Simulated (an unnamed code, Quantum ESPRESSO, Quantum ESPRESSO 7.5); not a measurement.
# STM maps of honeycomb BAs, 1 layer

Aim: filled- and empty-state images of honeycomb BAs, 1 layer in the Tersoff-Hamann picture.

Program: Quantum ESPRESSO 7.5. Level of theory: plane-wave DFT, PBE, GBRV ultrasoft pseudopotentials (geometry and cross-check by the unnamed code with PAW datasets; geometry under PBE). Results are calculated unless marked as measured.

Most raw output is cut from this account.

### 1. Set-up

The cell holds 2 atoms: 1 As and 1 B. Its edges and angles: a = 3.390 Å, b = 3.390 Å, c = 16.000 Å, α = 90.0°, β = 90.0°, γ = 120.0°. It derives from BAs. Vacuum lies along c.

Structure file:

```cif
data_structure
_symmetry_space_group_name_H-M 'P 1'
_symmetry_Int_Tables_number 1
_cell_length_a 3.3900
_cell_length_b 3.3900
_cell_length_c 16.0000
_cell_angle_alpha 90.000
_cell_angle_beta 90.000
_cell_angle_gamma 120.000
_cell_volume 159.24
loop_
_atom_site_label
_atom_site_type_symbol
_atom_site_fract_x
_atom_site_fract_y
_atom_site_fract_z
_atom_site_occupancy
As1 As 0.66667 0.33333 0.50000 1
B2 B 0.33333 0.66667 0.50000 1
```

This sheet is a model structure: its symmetry is held, and its stability is not tested here.

### 2. Relaxation with the unnamed code

The geometry comes first, from a plane-wave PAW code, so that the later runs on this slab share one structure.

Contents of input.yaml:

```yaml
crystal:
  lattice:
    - [3.39, 0.0, 0.0]
    - [-1.695, 2.9358261188, 0.0]
    - [0.0, 0.0, 16.0]
  atoms:
    - { symbol: As, position: [0.6666666667, 0.3333333333, 0.5] }
    - { symbol: B, position: [0.3333333333, 0.6666666667, 0.5] }
kpoints:
  mp_grid: { grid: [12, 12, 1] }
hamiltonian:
  xc: pbe
scf:
  occupations: { method: fermi_dirac, width: 0.05 }
  convergence: { dr2_threshold: 1.0e-08 }
relax:
  f_tol: 0.02
output:
  write_potential: true
  write_density: true
  volumetric_format: npy
```

The run is started by

```sh
dft run input.yaml --threads 2 --pin off --max-ram 4096MiB --backend cpu --events-out ev --progress --plain --runs-dir out
```

Run time: 2.4 s. Hardware: 2 threads of Arm Neoverse V2, shared host; peak memory 0.36 GiB; 4.2 s of CPU time.

The forces vanish from the start, and no atom moves.

Numbers from this step:

| Item | Value |
| --- | --- |
| free energy | -5011.3430 eV |
| Fermi energy | -1.846 eV |
| gap by band count | 0.7618 eV |
| symmetry operations | 12 |

### 3. Self-consistent run

Both faces are alike, so no dipole correction is needed.

Level of this step: plane-wave DFT, PBE, GBRV ultrasoft pseudopotentials (Quantum ESPRESSO 7.5).

Contents of scf.in:

```
&control
  prefix = 'scf'
  outdir = './out'
  pseudo_dir = './pseudo'
  calculation = 'scf'
  tprnfor = .true.
/
&system
  ibrav = 0
  nat = 2
  ntyp = 2
  ecutwfc = 40
  ecutrho = 200
  occupations = 'smearing'
  smearing = 'gaussian'
  degauss = 0.01
/
&electrons
  conv_thr = 1e-07
  mixing_beta = 0.4
  electron_maxstep = 120
  mixing_mode = 'local-TF'
/
ATOMIC_SPECIES
  As  74.9216  as_pbe_v1.uspp.F.UPF
  B   10.8100  b_pbe_v1.4.uspp.F.UPF
CELL_PARAMETERS angstrom
  3.38999999998311 0.00000000000000 0.00000000000000
  -1.69499999999156 2.93582611881462 0.00000000000000
  0.00000000000000 0.00000000000000 16.00000000000000
ATOMIC_POSITIONS crystal
  As  0.666666666667 0.333333333333 0.500000000000
  B   0.333333333333 0.666666666667 0.500000000000
K_POINTS automatic
  12 12 1 0 0 0
```

The run is started by

```sh
OMP_NUM_THREADS=1 mpirun -n 2 pw.x -nk 2 -in scf.in > scf.out
```

This step gave:

| Property | Result |
| --- | --- |
| free energy | -634.1625 eV |
| Fermi energy | -2.263 eV |

### 4. Potential by pp.x

The electrostatic potential (plot_num = 11) is written and averaged over planes.

Contents of pot.in:

```
&inputpp
  prefix = 'scf'
  outdir = './out'
  filplot = 'pot.dat'
  plot_num = 11
/
```

The run is started by

```sh
OMP_NUM_THREADS=1 mpirun -n 2 pp.x -in pot.in > pot.out
```

Read from the output:

```
slope of the potential above                                          : 5.43e-5 eV/Å
upper vacuum line continued to the top atoms, over the Fermi level    : 4.530 eV
slope of the potential below                                          : -1.45e-5 eV/Å
lower vacuum line continued to the bottom atoms, over the Fermi level : 4.530 eV
vacuum level at the upper face over a Fermi level inside the gap      : 4.530 eV
vacuum level at the lower face over a Fermi level inside the gap      : 4.530 eV
```

Electrostatic potential energy of an electron; zero at the Fermi level, which the smearing puts inside the gap. Potential energy, planar mean against z:

z (Å), potential energy, planar mean (eV) and a bar:
```
      0.0        4.5 #######
      0.5        4.5 #######
      1.0        4.5 #######
      1.5        4.5 #######
      2.0        4.5 #######
      2.5        4.5 #######
      3.0        4.5 #######
      3.5        4.5 #######
      4.0        4.5 #######
      4.5        4.5 #######
      5.0        4.5 #######
      5.5        4.5 ######
      6.0        4.3 ######
      6.5        3.6 #####
      7.0        0.7 #
      7.5        0.0 
      8.0       20.7 ##############################
      8.5        0.0 
      9.0        0.7 #
      9.5        3.6 #####
     10.0        4.3 ######
     10.5        4.5 ######
     11.0        4.5 #######
     11.5        4.5 #######
     12.0        4.5 #######
     12.5        4.5 #######
     13.0        4.5 #######
     13.5        4.5 #######
     14.0        4.5 #######
     14.5        4.5 #######
     15.0        4.5 #######
     15.5        4.5 #######
```

The vacuum is flat to 0.1 meV/Å, so its level is well defined. Inside the slab the curve depends on the local part of the pseudopotentials; only the vacuum level has a meaning of its own.

### 5. Denser mesh at fixed density

An energy window needs more k-points and empty bands than the ground state, and tightly converged tails in the vacuum.

nscf.in, as its differences from the input of step 3:

```diff
@@ -1,7 +1,6 @@
 &control
-  prefix = 'scf'
+  prefix = 'nscf'
   outdir = './out'
   pseudo_dir = './pseudo'
-  calculation = 'scf'
-  tprnfor = .true.
+  calculation = 'nscf'
 /
@@ -16,5 +15,6 @@
   degauss = 0.01
+  nbnd = 11
 /
 &electrons
-  conv_thr = 1e-07
+  conv_thr = 1e-09
   mixing_beta = 0.4
@@ -22,2 +22,3 @@
   mixing_mode = 'local-TF'
+  diago_full_acc = .true.
 /
@@ -34,2 +35,2 @@
 K_POINTS automatic
-  12 12 1 0 0 0
+  24 24 1 0 0 0
```

The run is started by

```sh
cp -r out/scf.save out/nscf.save
cp out/scf.xml out/nscf.xml
OMP_NUM_THREADS=1 mpirun -n 2 pw.x -nk 1 -in nscf.in > nscf.out
```

### 6. States from -1 to 0 eV

plot_num = 10 sums |ψ|² between emin and emax. In the Tersoff-Hamann picture the current is taken as proportional to this sum, best at low bias; filled states show at negative sample bias.

Contents of ildos0.in:

```
&inputpp
  prefix = 'nscf'
  outdir = './out'
  filplot = 'ildos0.dat'
  plot_num = 10
  emin = -3.2632
  emax = -2.2632
/
```

The run is started by

```sh
OMP_NUM_THREADS=1 mpirun -n 2 pp.x -in ildos0.in > ildos0.out
```

Numbers from this step:

| Property | Result |
| --- | --- |
| corrugation, -1 to 0 eV, current set at 3.5 Å | 1.060 Å |
| decay constant κ of the states from -1 to 0 eV (the density falls as exp(−2κz)) | 1.549 Å⁻¹ |

Window -1 to 0 eV. Planar mean of the window's density against height over the top atom:

| height over the top atom (Å) | planar mean of the window's density (e/Å³) |
| --- | --- |
| 1.50 | 0.00252 |
| 1.70 | 0.00152 |
| 1.90 | 8.9e-4 |
| 2.10 | 5.1e-4 |
| 2.30 | 2.8e-4 |
| 2.50 | 1.6e-4 |
| 2.70 | 8.7e-5 |
| 2.90 | 4.8e-5 |
| 3.10 | 2.6e-5 |
| 3.30 | 1.4e-5 |
| 3.50 | 7.4e-6 |
| 3.70 | 3.9e-6 |
| 3.90 | 2.1e-6 |
| 4.10 | 1.1e-6 |
| 4.30 | 5.9e-7 |
| 4.50 | 3.3e-7 |
| 4.70 | 1.8e-7 |
| 4.90 | 8.4e-8 |

Density over a1 and a2. Window -1 to 0 eV about the Fermi level; constant height, 2.5 Å over the top atom.

Values in units of 1e-4 e/Å³, 12 rows by 16 columns, each cell a mean:
```
0.2 0.3 0.5 0.8 1.0 1.3 1.6 1.7 1.6 1.5 1.2 0.9 0.6 0.4 0.2 0.2
0.4 0.5 0.7 0.8 1.0 1.2 1.3 1.3 1.2 1.1 0.9 0.7 0.6 0.5 0.4 0.4
0.9 0.9 0.9 1.0 1.0 1.1 1.1 1.1 1.0 1.0 0.9 0.9 0.9 0.9 0.8 0.8
1.3 1.2 1.1 1.1 1.1 1.0 1.0 1.1 1.1 1.2 1.3 1.4 1.4 1.5 1.5 1.4
1.7 1.5 1.3 1.1 1.1 1.1 1.1 1.3 1.5 1.7 2.0 2.2 2.3 2.3 2.2 2.0
1.9 1.6 1.3 1.1 1.0 1.1 1.3 1.6 2.0 2.4 2.7 3.0 3.1 3.0 2.7 2.4
1.9 1.4 1.1 1.0 1.0 1.2 1.6 2.1 2.6 3.1 3.5 3.7 3.7 3.4 2.9 2.4
1.5 1.1 0.9 0.9 1.1 1.4 1.9 2.5 3.2 3.7 4.0 4.0 3.8 3.3 2.7 2.1
1.0 0.8 0.7 0.8 1.1 1.6 2.2 2.8 3.4 3.8 4.0 3.8 3.4 2.8 2.1 1.5
0.6 0.4 0.5 0.7 1.1 1.7 2.3 2.8 3.3 3.5 3.5 3.2 2.7 2.1 1.5 1.0
0.3 0.2 0.4 0.7 1.1 1.6 2.2 2.6 2.8 2.9 2.7 2.3 1.8 1.3 0.8 0.5
0.1 0.2 0.4 0.7 1.1 1.5 1.9 2.2 2.3 2.2 1.9 1.5 1.1 0.7 0.4 0.2
```
Columns: a1 from 0 to 0.967; rows upwards: a2 from 0 to 0.967.

Density over a1 and a2. Window -1 to 0 eV about the Fermi level; constant height, 3.5 Å over the top atom.

Ten even steps from '_' (0.04 × 1e-5 e/Å³) to '@' (1.70 × 1e-5 e/Å³), each cell a mean:
```
________....::::::----======++========----::::::....________
______......::::::------==========------::::........________
........::::::::::------------------::::::::::..............
....::..::::::::--------------------::::::::..::............
::::::::::::::::::::----------::--::::::::::::::::::::::::::
--::::::::----::::::::--::::::::----::::::------------------
--------------::::::::::::::------------------============--
====--------------::::--------------========++++++++++++++==
++====----------::::::----------====++++++**************++++
++++====------::::::--------====++++******##########********
++++==--------::::::------==++++****######%%%%%%%%######****
++====--------::--------==++++**####%%%%%%%%%%%%%%%%######**
++==------::::::------====++**####%%%%%%@@@@@@@@%%%%####****
====--::::::::::::----==++****##%%%%@@@@@@@@@@@@%%%%##****++
----::::::::::::::--==++++**####%%@@@@@@@@@@@@@@%%####**++==
--::::::::::::::----==++****##%%%%@@@@@@@@@@%%%%####**++==--
::::........::::----==++****##%%%%@@@@@@@@%%%%##****++==----
............::::--====++****##%%%%%%%%%%%%####****++==--::::
..______......::--====++****####%%%%%%######**++++==--::....
________......::----==++++****########****++++==--::::......
________......::----==++++************++++====--::::....____
________......::----====++++++++++++++====----::::....______
```
Columns: a1 from 0 to 0.967; rows upwards: a2 from 0 to 0.967.

Tip height over the top atom over a1 and a2. Window -1 to 0 eV about the Fermi level; constant current, set by the mean density at 3.5 Å.

Ten even steps from '_' (2.68 Å) to '@' (3.74 Å), each cell a mean:
```
__..::--====++****########%%%%%%%%########****++==----....__
::::----==++++****####################******++++==--::::....
----====++++********##############********++++======--------
==++++++++++************##**************++++++++++==========
++**********************************************++++++++++++
********************************************************##**
##########************************##########################
##########********************############%%%%%%%%%%%%%%%%##
%%##########**************##########%%%%%%%%%%%%%%%%%%%%%%%%
%%%%######**************########%%%%%%%%%%@@@@@@@@@@@@%%%%%%
%%%%######************######%%%%%%%%@@@@@@@@@@@@@@@@@@@@%%%%
%%%%######**********######%%%%%%@@@@@@@@@@@@@@@@@@@@@@@@@@%%
%%######************####%%%%%%@@@@@@@@@@@@@@@@@@@@@@@@@@%%%%
######************######%%%%@@@@@@@@@@@@@@@@@@@@@@@@@@@@%%%%
####****++++******####%%%%%%@@@@@@@@@@@@@@@@@@@@@@@@@@%%%%##
##****++++++++****####%%%%@@@@@@@@@@@@@@@@@@@@@@@@@@%%%%%%##
**++++====++++****####%%%%@@@@@@@@@@@@@@@@@@@@@@@@%%%%####**
++====--====++****####%%%%@@@@@@@@@@@@@@@@@@@@%%%%%%####**++
==--------==++****####%%%%@@@@@@@@@@@@@@@@@@%%%%%%####**++==
::....::--==++****####%%%%%%@@@@@@@@@@@@%%%%%%####****++==--
____..::--==++**######%%%%%%%%%%%%%%%%%%%%%%####**++++==::..
____..::--==++****######%%%%%%%%%%%%%%%%####****++==--::..__
```
Columns: a1 from 0 to 0.967; rows upwards: a2 from 0 to 0.967.

Density of the states in the window in the ca plane at fractional y = 0.333, with atoms of As within 0.2 Å of it.

Ten steps, logarithmic in the rise over the least value, from '0' (0.00 × 1e-2 Å⁻³) to '9' (3.65 × 1e-2 Å⁻³), each cell a mean:
```
00000000000000012457753676531000000000000000
00000000000000013578864798642100000000000000
00000000000000013579989798642100000000000000
00000000000000013579978798642100000000000000
00000000000000012467862787532000000000000000
00000000000000001356642565421000000000000000
00000000000000001234431444311000000000000000
00000000000000001234421343210000000000000000
00000000000000001245531454321000000000000000
```
Columns run along c (16.0 Å), rows up along a (3.4 Å). Atoms in or near the plane, at fractional coordinates: As at (0.50, 0.67).

Shared out to the nearest atoms, the density of the states in the window (by size) has 68 % on As; its largest share on one atom is 68 % (As1), and it takes 2 of the 2 atoms to pass 80 %.

(Continued in part 2 of 2.)

[Logs are printed without paths, hosts, clocks, repeated set-up lines and the standing remarks that a program may print on its own settings, such as how far it seeks lower states.]

[Hosts, paths, dates, database ids (printed as entryN), source tags and the programs' standing remarks are cut or masked in the printed files.]

[Maps of the electrostatic potential energy from the unnamed code leave out the sawtooth potential of an applied field or a dipole correction, so their vacuum need not be flat; planar profiles and work functions include it.]
